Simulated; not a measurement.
The compound is Rb2LiCoBr6 (double perovskite) (Fm-3m).

The structure was built from a prototype and need not be the compound's stable phase.

```xyz
10
Lattice="5.0009 0.0000 5.0009 5.0009 5.0009 0.0000 0.0000 5.0009 5.0009" Properties=species:S:1:pos:R:3 pbc="T T T"
Rb    2.5005    2.5005    2.5005
Rb    7.5014    7.5014    7.5014
Co    0.0000    0.0000    0.0000
Li    5.0009    5.0009    5.0009
Br    2.3664    5.0009    5.0009
Br    7.6355    5.0009    5.0009
Br    5.0009    5.0009    2.3664
Br    5.0009    5.0009    7.6355
Br    5.0009    2.3664    5.0009
Br    5.0009    7.6355    5.0009
```

The structure was relaxed with LDA. The structure type comes from a generator and need not be one that this composition takes. The structure was generated from a model, not taken from a measurement. The runs that relaxed it are not among those shown. The program's search for lower electronic states was switched off, so nothing shows that the state found is the lowest. PAW set soft_2, made with PBE.

A constrained-RPA run (non-magnetic LDA; Co t2g + anion p, bands v21 to v1, 2×2×2 mesh, medium accuracy) builds 21 functions on bands 5.6 eV wide, with 42.0 electrons in the window. The bare on-site interaction is 23.5 eV and the bare J 0.86 eV.

**Question.** What U and J survive the screening?

On the Co t2g shell, U = 3.63 eV (15 % of the bare value), U′ = 2.33 eV, J = 0.62 eV.

The parent state is non-magnetic and the interaction static (zero frequency); U depends on the window and the orbitals, so it belongs to this model alone. A window that holds the anion p bands defines a model with explicit ligands; its U belongs to that model and is not the U of DFT+U. Coarse meshes can leave U off its limit, most where the target bands are metallic.

Cost of the run (SCF and constrained RPA, LDA, Rb2LiCoBr6, 10 atoms, k-mesh 4×4×4, cutoff 420 eV, screening k-mesh 2×2×2): 3 min of wall time on 8 threads of Arm Neoverse N1, shared host.

[Paths, hosts, dates, memory and timing lines, banners, echoed tables and standing remarks are left out of the program output.]

[Logs are printed without paths, hosts, clocks, repeated set-up lines and the standing remarks that a program may print on its own settings, such as how far it seeks lower states.]

[Runs of the session that timed out or met a known fault of the program may be left out.]

[Hosts, paths, dates, database ids (printed as entryN), source tags and the programs' standing remarks are cut or masked in the printed files.]
